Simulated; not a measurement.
# Dielectric response of CdS (10-10) films, part 3 of 3

Aim: the electronic and static ε of wurtzite CdS (10-10) from films of several thicknesses in a field.

Plane-wave DFT, PBE, built-in PAW (set soft_1); PAW set soft_1 (the session's first sound run).

So far. Step 26 (The bulk crystal): The gap is 1.22 eV. Step 27 (Band edges against the vacuum, levels PBE): The program warns that the averaged potential varies by 0.22 eV in the slab's middle, which these edges carry as an error.

## 28. The bulk with HSE06, k-mesh 6×6×4

This step: plane-wave DFT, HSE06, built-in PAW (set soft_1); PAW set soft_1.

System of this step: wurtzite CdS. The structure is hexagonal, space group P6_3mc (No. 186). The conventional cell has a = 4.140 Å, b = 4.140 Å, c = 6.720 Å, α = 90.00°, β = 90.00°, γ = 120.00°. Nearest to Cd lie 4 S at 2.53 Å. Nearest to S lie 4 Cd at 2.53 Å. Farther neighbours and most contacts between anions are not listed.

A hybrid functional removes part of the gap error, and is affordable in the small bulk cell.

Contents of input.yaml:

```yaml
crystal:
  lattice:
    - [4.14, 0.0, 0.0]
    - [-2.07, 3.5853451717, 0.0]
    - [0.0, 0.0, 6.72]
  atoms:
    - { symbol: Cd, position: [0.3333333333, 0.6666666667, 0.0] }
    - { symbol: Cd, position: [0.6666666667, 0.3333333333, 0.5] }
    - { symbol: S, position: [0.3333333333, 0.6666666667, 0.377] }
    - { symbol: S, position: [0.6666666667, 0.3333333333, 0.877] }
kpoints:
  mp_grid: { grid: [6, 6, 4] }
hamiltonian:
  xc: hse06
  pseudopotentials: { kind: paw, paw: { folder: soft_1 } }
scf:
  occupations: { method: fixed }
  convergence: { dr2_threshold: 1.0e-08 }
output:
  eigenvalues: true
checkpoint:
  write: bulk-hse.run
  compress: false
  write_wavefunctions: false
```

Launch:

```
$ dft run input.yaml --threads 4 --pin off --max-ram 8192MiB --backend cpu --events-out ev --progress --plain --runs-dir out
```

Run time: 16 s. Hardware: 4 threads of Arm Neoverse V2, shared host; peak memory 2.8 GiB; 57 s of CPU time.

This step gave:

```yaml
gap_on_the_k_mesh: 2.240 eV
```

The gap is 2.24 eV.

## 29. Band edges against the vacuum, levels HSE06

This step: plane-wave DFT, PBE, built-in PAW (set soft_1); band edges against the vacuum, bulk levels by HSE06; PAW set soft_1.

System of this step: CdS (10-10), 6 units. The cell holds 24 atoms: 12 Cd and 12 S. Its edges and angles: a = 4.140 Å, b = 6.720 Å, c = 37.122 Å, α = 90.0°, β = 90.0°, γ = 90.0°. It derives from CdS (wurtzite CdS). Vacuum lies along c.

The same line-up with the hybrid's levels.

Contents of align.yaml:

```yaml
surface:
  bulk: { run: bulk.run, levels_from: { run: bulk-hse.run } }
  slab: { run: end6.run, axis: 3 }
  face: plus
  period: 3.58535
```

Launch:

```
$ dft align-bands align.yaml -- --threads 4 --pin off
```

Run time: 0.06 s. Hardware: 4 threads.

Numbers from this step:

| Property | Result |
| --- | --- |
| ionisation energy | 6.426 eV |
| electron affinity | 4.186 eV |

Check by hand: ionisation energy less affinity, 6.43 − (4.19) = 2.24 eV, is the bulk gap at this level.

The program warns that the averaged potential varies by 0.22 eV in the slab's middle, which these edges carry as an error.

## 30. A changed input

This step: plane-wave DFT, PBE, built-in PAW.

System of this step: CdS (10-10), 3 units. The cell holds 12 atoms: 6 Cd and 6 S. Its edges and angles: a = 4.140 Å, b = 6.720 Å, c = 26.366 Å, α = 90.0°, β = 90.0°, γ = 90.0°. It derives from CdS (wurtzite CdS). Vacuum lies along c.

An input spoilt on purpose, to show how the run answers: it repeats the earlier run at 0.1 V/Å, 3 units with efield.amplitude from 0.1 to 0 and efield.dipole_correction from true to false, and scf.max_iter set to 100.

Contents of input.yaml:

```yaml
crystal:
  lattice:
    - [4.14, 0.0, 0.0]
    - [0.0, 6.72, 0.0]
    - [0.0, 0.0, 26.3658054006]
  atoms:
    - { symbol: Cd, position: [0.0, 0.0450316743, 0.3592363892] }
    - { symbol: S, position: [0.0, 0.3831200461, 0.3268963249] }
    - { symbol: Cd, position: [0.5, 0.4833221236, 0.3754993702] }
    - { symbol: S, position: [0.5, 0.866596851, 0.3882857044] }
    - { symbol: Cd, position: [0.5, -0.0133229583, 0.4821977132] }
    - { symbol: S, position: [0.5, 0.3662522576, 0.4709848571] }
    - { symbol: Cd, position: [0.0, 0.4866770433, 0.5178022869] }
    - { symbol: S, position: [0.0, 0.8662522559, 0.5290151439] }
    - { symbol: Cd, position: [0.0, -0.0166778722, 0.6245006279] }
    - { symbol: S, position: [0.0, 0.3665968562, 0.6117142972] }
    - { symbol: Cd, position: [0.5, 0.5450316757, 0.6407636101] }
    - { symbol: S, position: [0.5, 0.8831200468, 0.6731036751] }
kpoints:
  mp_grid: { grid: [6, 4, 1] }
hamiltonian:
  xc: pbe
  pseudopotentials: { kind: paw, paw: { folder: soft_1 } }
scf:
  occupations: { method: fixed }
  convergence: { dr2_threshold: 1.0e-10 }
  max_iter: 100
efield:
  axis: 3
  dipole_correction: false
  ramp_position: 0.967
  ramp_width: 0.0659
  amplitude: 0
output:
  write_potential: true
  write_density: true
  volumetric_format: npy
```

Launch:

```
$ dft run input.yaml --threads 4 --pin off --max-ram 8192MiB --backend cpu --events-out ev --progress --plain --runs-dir out
```

Wall time 0.02 s (4 threads); peak memory 0.039 GiB.

The input was rejected at the start.

The program's message: “Error: invalid value for `efield.amplitude`: is zero with dipole_correction: false — the section would apply nothing; set a non-zero amplitude, enable dipole_correction, or remove the block”

The fault put into the input: a field block that applies nothing.

## 31. Varying the input

This step: plane-wave DFT, PBE, built-in PAW (set soft_1), but for the change named below.

Another changed input: it repeats the earlier run at 0.1 V/Å, 3 units with kpoints.mp_grid.shift to [0.5, 0.5, 0.0] and hamiltonian.xc from pbe to rpbe.

Changes to input.yaml since step 30:

```diff
@@ -19,5 +19,5 @@
 kpoints:
-  mp_grid: { grid: [6, 4, 1] }
+  mp_grid: { grid: [6, 4, 1], shift: [0.5, 0.5, 0.0] }
 hamiltonian:
-  xc: pbe
+  xc: rpbe
   pseudopotentials: { kind: paw, paw: { folder: soft_1 } }
@@ -26,9 +26,8 @@
   convergence: { dr2_threshold: 1.0e-10 }
-  max_iter: 100
 efield:
   axis: 3
-  dipole_correction: false
+  dipole_correction: true
   ramp_position: 0.967
   ramp_width: 0.0659
-  amplitude: 0
+  amplitude: 0.1
 output:
```

Elapsed: 18 s, on 4 threads; peak memory 1.6 GiB.

Numbers from this step:

```yaml
gap_on_the_k_mesh: 2.120 eV
dipole_along_the_normal: 0.1410 e·Å
```

```tsv
quantity	this run	earlier run	difference
dipole along the normal (e·Å)	0.1410	0.1418	-7.6e-4
gap on the k-mesh (eV)	2.120	1.424	0.70
```

What moves beyond 0.01 in its unit (for the dipole 0.5 % and 5e-5 e·Å): gap on the k-mesh (+0.696 eV) and dipole along the normal (-0.000758 e·Å).

## 32. What came out

```yaml
electronic_eps_from_the_thickness_series: 6.25
static_eps_from_the_thickness_series: 10.5
local_electronic_eps_middle_of_6_units: 6.13
ionisation_energy_levels_by_pbe: 5.78 eV
electron_affinity_levels_by_pbe: 4.56 eV
ionisation_energy_levels_by_hse06: 6.43 eV
electron_affinity_levels_by_hse06: 4.19 eV
```

The films give an electronic ε of 6.25 and a static ε of 10.5. The slope of the series and the field inside the thickest film give 6.25 and 6.13, in agreement. Ions raise ε from 6.25 to 10.5. The static value rests on two thicknesses alone. HSE06 levels deepen the valence edge by 0.64 eV on the same PBE surface dipole. The alignment warns that the averaged potential still varies by 0.22 eV in the slab's middle, which the band edges carry as an error. The in-plane lattice constants are held at typed bulk values. Semilocal functionals tend to overestimate the electronic ε a little.

[Logs are printed without paths, hosts, clocks, repeated set-up lines and the standing remarks that a program may print on its own settings, such as how far it seeks lower states.]

[Hosts, paths, dates, database ids (printed as entryN), source tags and the programs' standing remarks are cut or masked in the printed files.]

[Maps of the electrostatic potential energy from the program leave out the sawtooth potential of an applied field or a dipole correction, so their vacuum need not be flat; planar profiles and work functions include it.]
